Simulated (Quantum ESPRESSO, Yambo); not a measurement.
# A GW chain in Yambo: InS (GaSe-type monolayer), part 2 of 3

Wanted: ground state, empty states, screening and self-energy for InS (GaSe-type monolayer).

Quantum ESPRESSO 7.5 and Yambo 5.3.0; PBE and many-body steps on it, plane waves. Known limits of the many-body steps: not at the basis limit; no spin-orbit coupling.

So far. Step 2 (Ground state): The gap is indirect, with the least direct gap 0.08 eV higher. Step 3 (Bands along the symmetry lines): The gap is 1.646 eV, +0.002 eV from the run before at this level.

### 4. Empty states on the mesh, 6×6×1 mesh, 98 bands

Level of this step: DFT, PBE, plane waves, norm-conserving pseudopotentials (Quantum ESPRESSO).

The sums over transitions need many empty states on a uniform mesh; this step solves for them.

The input, pw.in:

```
&control
  calculation = 'nscf'
  prefix = 'x'
  outdir = 'o'
  pseudo_dir = 'pseudo'
/
&system
  ibrav = 0
  nat = 4
  ntyp = 2
  ecutwfc = 80.0
  nbnd = 98
  force_symmorphic = .true.
/
&electrons
  conv_thr = 1e-9
  electron_maxstep = 80
  diago_full_acc = .true.
  diago_thr_init = 5e-6
/
ATOMIC_SPECIES
  In 114.82 In.upf
  S 32.06 S.upf
CELL_PARAMETERS angstrom
  3.9248451549 0.0000000003 0.0000000000
  -1.9624225777 3.3990156099 0.0000000000
  0.0000000000 0.0000000000 19.0000000000
ATOMIC_POSITIONS crystal
  In 0.3333333333 0.6666666667 0.5743612420
  In 0.3333333333 0.6666666667 0.4256387580
  S 0.6666666667 0.3333333333 0.6362029733
  S 0.6666666667 0.3333333333 0.3637970267
K_POINTS automatic
  6 6 1 0 0 0
```

Run with:

```sh
> OMP_NUM_THREADS=1 mpirun -n 8 pw.x -nk 4 -in pw.in > pw.out
```

The log of the run:

```text
[banner, memory and clock lines left out]
Program PWSCF v.7.5 starts

     Atomic positions and unit cell read from directory:
     o/x.save/

     Message from routine setup:
     using ibrav=0 with symmetry is DISCOURAGED, use correct ibrav instead

     bravais-lattice index     =            0
     lattice parameter (alat)  =       7.4169  a.u.
     unit-cell volume          =    1710.5111 (a.u.)^3
     number of atoms/cell      =            4
     number of atomic types    =            2
     number of electrons       =        54.00
     number of Kohn-Sham states=           98
     kinetic-energy cutoff     =      80.0000  Ry
     charge density cutoff     =     320.0000  Ry
     Exchange-correlation= PBE
                           (   1   4   3   4   0   0   0)

     celldm(1)=   7.416882  celldm(2)=   0.000000  celldm(3)=   0.000000
     celldm(4)=   0.000000  celldm(5)=   0.000000  celldm(6)=   0.000000

     crystal axes: (cart. coord. in units of alat)
               a(1) = (   1.000000   0.000000   0.000000 )
               a(2) = (  -0.500000   0.866025   0.000000 )
               a(3) = (   0.000000   0.000000   4.840955 )

     reciprocal axes: (cart. coord. in units 2 pi/alat)
               b(1) = (  1.000000  0.577350 -0.000000 )
               b(2) = ( -0.000000  1.154701  0.000000 )
               b(3) = (  0.000000 -0.000000  0.206571 )
     Pseudo is Norm-conserving + core correction, Zval = 21.0
     Generated using ONCVPSP code by D. R. Hamann
     Using radial grid of 1964 points,  6 beta functions with:
     Pseudo is Norm-conserving + core correction, Zval =  6.0
     Generated using ONCVPSP code by D. R. Hamann
     Using radial grid of 1146 points,  6 beta functions with:
     In               21.00   114.82000     In( 1.00)
     S                 6.00    32.06000     S ( 1.00)

     12 Sym. Ops. (no inversion) found

   Cartesian axes

     site n.     atom                  positions (alat units)
         1        In     tau(   1) = (  -0.0000000   0.5773503   2.7804571  )
         2        In     tau(   2) = (  -0.0000000   0.5773503   2.0604982  )
         3        S      tau(   3) = (   0.5000000   0.2886751   3.0798302  )
         4        S      tau(   4) = (   0.5000000   0.2886751   1.7611251  )

     number of k points=     7
                       cart. coord. in units 2pi/alat
        k(    1) = (   0.0000000   0.0000000   0.0000000), wk =   0.0555556
        k(    2) = (  -0.0000000   0.1924501   0.0000000), wk =   0.3333333
        k(    3) = (  -0.0000000   0.3849002   0.0000000), wk =   0.3333333
        k(    4) = (   0.0000000  -0.5773503   0.0000000), wk =   0.1666667
        k(    5) = (   0.1666667   0.2886751   0.0000000), wk =   0.3333333
        k(    6) = (   0.1666667   0.4811252   0.0000000), wk =   0.6666667
        k(    7) = (   0.3333333   0.5773503   0.0000000), wk =   0.1111111

     Dense  grid:   165385 G-vectors     FFT dimensions: (  45,  45, 216)

     The potential is recalculated from file :
     o/x.save/charge-density

     Starting wfcs are   34 randomized atomic wfcs +   64 random wfcs

     Band Structure Calculation

     End of band structure calculation

          k = 0.0000 0.0000 0.0000 ( 20647 PWs)   bands (ev):

  -115.3765-115.3752 -73.8621 -73.8621 -73.8606 -73.8606 -73.8391 -73.8190
   -14.7317 -14.5502 -14.5502 -14.4819 -14.4819 -14.4479 -14.4479 -14.3140
   -14.2808 -14.2808 -13.1279 -12.9527  -5.9492  -3.6323  -1.6044  -1.6044
    -1.5440  -1.5440  -0.8477   0.8802   2.3117   4.6645   4.6645   5.1375
[...]
24.1434  24.5756

          k =-0.0000 0.1925 0.0000 ( 20734 PWs)   bands (ev):

  -115.3765-115.3752 -73.8622 -73.8621 -73.8607 -73.8606 -73.8391 -73.8190
[...]
23.8799  24.2209

          k =-0.0000 0.3849 0.0000 ( 20650 PWs)   bands (ev):

  -115.3765-115.3752 -73.8624 -73.8622 -73.8609 -73.8606 -73.8390 -73.8190
[...]
21.0197  21.1758  21.5765  21.9319  22.3866  23.2646  23.3062  23.5510
    23.7676  23.8564  23.9039  24.1472  24.2643  24.3562  24.5934  24.8214
    25.0032  25.3967

          k = 0.0000-0.5774 0.0000 ( 20692 PWs)   bands (ev):

     [... further k-points ...]

     highest occupied, lowest unoccupied level (ev):    -0.7646    0.8802

     XML data file, pseudopotentials, collected wavefunctions
```

Elapsed: 23 s, on 8 MPI ranks of Arm Neoverse V1, shared host; peak memory 1.2 GiB.

Numbers from this step:

| Quantity | Value |
| --- | --- |
| gap | 1.645 eV |
| k of the valence top | 0, 0.1667, 0 |
| k of the conduction bottom | 0, 0, 0 |
| least direct gap | 1.728 eV |
| k points computed | 7 |
| lowest point of the top converged band, above the valence top | 24.99 eV |

On this mesh the gap is 1.645 eV.

### 5. Conversion and set-up

This step: Yambo 5.3.0; conversion and set-up on PBE, plane waves, norm-conserving pseudopotentials.

The states are converted to the many-body program's format and the q mesh is built.

Run with:

```sh
> (cd o/x.save; p2y > p2y.log; mv SAVE ../..); yambo > setup.log
```

The log of the run:

```text
 Yambo, version 5.3.0

 [02] CORE Variables Setup
 =========================

  [02.01] Unit cells
  ==================

  Cell kind             :  HCP
  Atoms in the cell     :  In  S
  number of In atoms    :  2
  number of S  atoms    :  2

  List of atomic masses
  Mass of In    :  114.8200
  Mass of S     :  32.06000

  List of atomic coordinates    : [cc]
  In1       : -0.68580E-09   4.2821       20.622      order 1
  In2       : -0.68580E-09   4.2821       15.282      order 2
  S1       :   3.70844   2.14107  22.84274  order 3
  S2       :   3.70844   2.14107  13.06206  order 4

  Alat factors          :   7.41688   6.42321  35.90480 [a.u.]
  Direct lattice volume :   1710.51    [a.u.]
  Direct lattice vectors:  A[ 1 ]  A[ 2 ]  A[ 3 ]
   A[ 1 ]:   1.0000      0.88261E-10   0.0000      [iru]
    7.4169      0.56692E-09   0.0000      [cc]
   A[ 2 ]: -0.500000  1.000000  0.000000  [iru]
  -3.708441  6.423209  0.000000  [cc]
   A[ 3 ]:  0.000000  0.000000  1.000000  [iru]
    0.00000   0.00000  35.90480  [cc]

  Recip. lattice volume :  0.145015 [a.u.]
  Recip. lattice vectors:  B[ 1 ]  B[ 2 ]  B[ 3 ]
   B[ 1 ]:  1.000000  0.500000  0.000000  [iku]
   0.847146  0.489100 -0.000000  [cc]
   B[ 2 ]: -0.88261E-10   1.0000       0.0000      [iku]
  -0.74770E-10  0.97820       0.0000      [cc]
   B[ 3 ]:  0.000000  0.000000  1.000000  [iku]
   0.000000 -0.000000  0.174996  [cc]

  [02.02] Symmetries
  ==================

  Inversion symmetry    : yes
  Spatial inversion     : no
  Inversion index       :  13
  K-space Time-reversal : yes
  Magnetic symmetries   : no
  Time-reversal derived K-space symmetries:  13  24
  Group table correct   : yes
  Symmetries units      :  [cc]

   [S  1]:   1.0000     -0.60066E-26   0.0000      0.74499E-17   1.0000       0.0000       0.0000       0.0000       1.0000
   [S  2]:  -1.0000     -0.15287E-09   0.0000     -0.14710E-09   1.0000       0.0000       0.0000       0.0000      -1.0000
   [S  3]: -0.500000  0.866025  0.000000 -0.866025 -0.500000  0.000000  0.000000  0.000000  1.000000
[...]
[S  9]: -0.500000 -0.866025  0.000000  0.866025 -0.500000  0.000000  0.000000  0.000000 -1.000000
   [S 10]: -0.500000  0.866025  0.000000 -0.866025 -0.500000  0.000000  0.000000  0.000000 -1.000000
     [... 12 further rows ...]
   [S*23]: -0.500000 -0.866025 -0.000000 -0.866025  0.500000 -0.000000 -0.000000 -0.000000 -1.000000
   [S*24]: -0.500000  0.866025 -0.000000  0.866025  0.500000 -0.000000 -0.000000 -0.000000 -1.000000

  [02.03] Reciprocal space
  ========================

  nG shells         :   7379
  nG charge         :  165385
  nG WFs            :  24763
  nC WFs            :  20734
  G-vecs. in first 80 shells:  [ Number ]
     1    3    5    7    9   11   17   29   41
    43   55   67   69   81   83   95  107  109
   115  127  139  151  153  165  177  189  201
[...]
K/Q-points units:
  rlu = crystal or reduced units; cc = cartesian coordinates; iku = interal k-units

  K [1]          [rlu]:  0.000000  0.000000  0.000000
         WF components:  20647
  K [2]          [rlu]: -0.63747E-26  0.16667       0.0000
         WF components:  20734
  K [3]          [rlu]: -0.12749E-25  0.33333       0.0000
         WF components:  20650
  K [4]          [rlu]:  0.17347E-25 -0.50000       0.0000
         WF components:  20692
  K [5]          [rlu]:  0.166667  0.166667  0.000000
         WF components:  20687
  K [6]          [rlu]:  0.166667  0.333333  0.000000
         WF components:  20634
  K [7]          [rlu]:  0.333333  0.333333  0.000000
         WF components:  20730

  [02.05] Energies & Occupations
  ==============================

  [X] === General ===
  [X] Electronic Temperature                        :  0.000000  0.000000 [eV K]
  [X] Bosonic    Temperature                        :  0.000000  0.000000 [eV K]
  [X] Finite Temperature mode                       : no
  [X] El. density                                   :  0.21304E+24 [cm-3]
  [X] Fermi Level                                   : -0.764621 [eV]

  [X] === Gaps and Widths ===
  [X] Conduction Band Min                           :  1.644862 [eV]
  [X] Valence Band Max                              :  0.000000 [eV]
  [X] Filled Bands                                  :  27
  [X] Empty Bands                                   :   28   98
  [X] Direct Gap                                    :  1.727935 [eV]
  [X] Direct Gap localized at k                     :  1
  [X] Indirect Gap                                  :  1.644862 [eV]
  [X] Indirect Gap between kpts                     :  2  1
  [X] Last valence band width                       :  0.898428 [eV]
  [X] 1st conduction band width                     :  1.449675 [eV]

  E @ K [1]:  [eV]
  -114.6119 -114.6106  -73.0974  -73.0974  -73.0959  -73.0959  -73.0744  -73.0544
[...]
occ @ K [1]
[...]
E @ K [2]:  [eV]
[...]
occ @ K [2]
[...]
E @ K [3]:  [eV]
[...]
occ @ K [3]
[...]
E @ K [4]:  [eV]
[...]
occ @ K [4]
[...]
E @ K [5]:  [eV]
[...]
occ @ K [5]
[...]
E @ K [6]:  [eV]
[...]
occ @ K [6]
[...]
E @ K [7]:  [eV]
[...]
occ @ K [7]
[...]
0.000000  0.000000  0.000000  0.000000  0.000000  0.000000  0.000000  0.000000
   0.000000  0.000000  0.000000  0.000000  0.000000  0.000000  0.000000  0.000000

 [03] Transferred momenta grid and indexing
 ==========================================

 IBZ Q-points                                      :   7
 BZ  Q-points                                      :   36

 K/Q-points units:
 rlu = crystal or reduced units; cc = cartesian coordinates; iku = interal k-units

 Q [1]          [rlu]:  0.000000  0.000000  0.000000
 Q [2]          [rlu]:  0.14337E-17  0.16667       0.0000
 Q [3]          [rlu]:  0.28675E-17  0.33333       0.0000
 Q [4]          [rlu]: -0.43012E-17 -0.50000       0.0000
 Q [5]          [rlu]:  0.166667  0.166667  0.000000
 Q [6]          [rlu]:  0.166667  0.333333  0.000000
 Q [7]          [rlu]:  0.333333  0.333333  0.000000

  [03.01] X indexes
  =================

   [03.01.01] Sigma indexes
   ========================

 [06] Game Over & Game summary
```

(Part 2 of 3 ends here.)

[Paths, hosts, dates, memory and timing lines, banners, echoed tables and standing remarks are left out of the program output.]

[Logs are printed without paths, hosts, clocks, repeated set-up lines and the standing remarks that a program may print on its own settings, such as how far it seeks lower states.]

[Runs of the session that timed out or met a known fault of the program may be left out.]

[Hosts, paths, dates, database ids (printed as entryN), source tags and the programs' standing remarks are cut or masked in the printed files.]
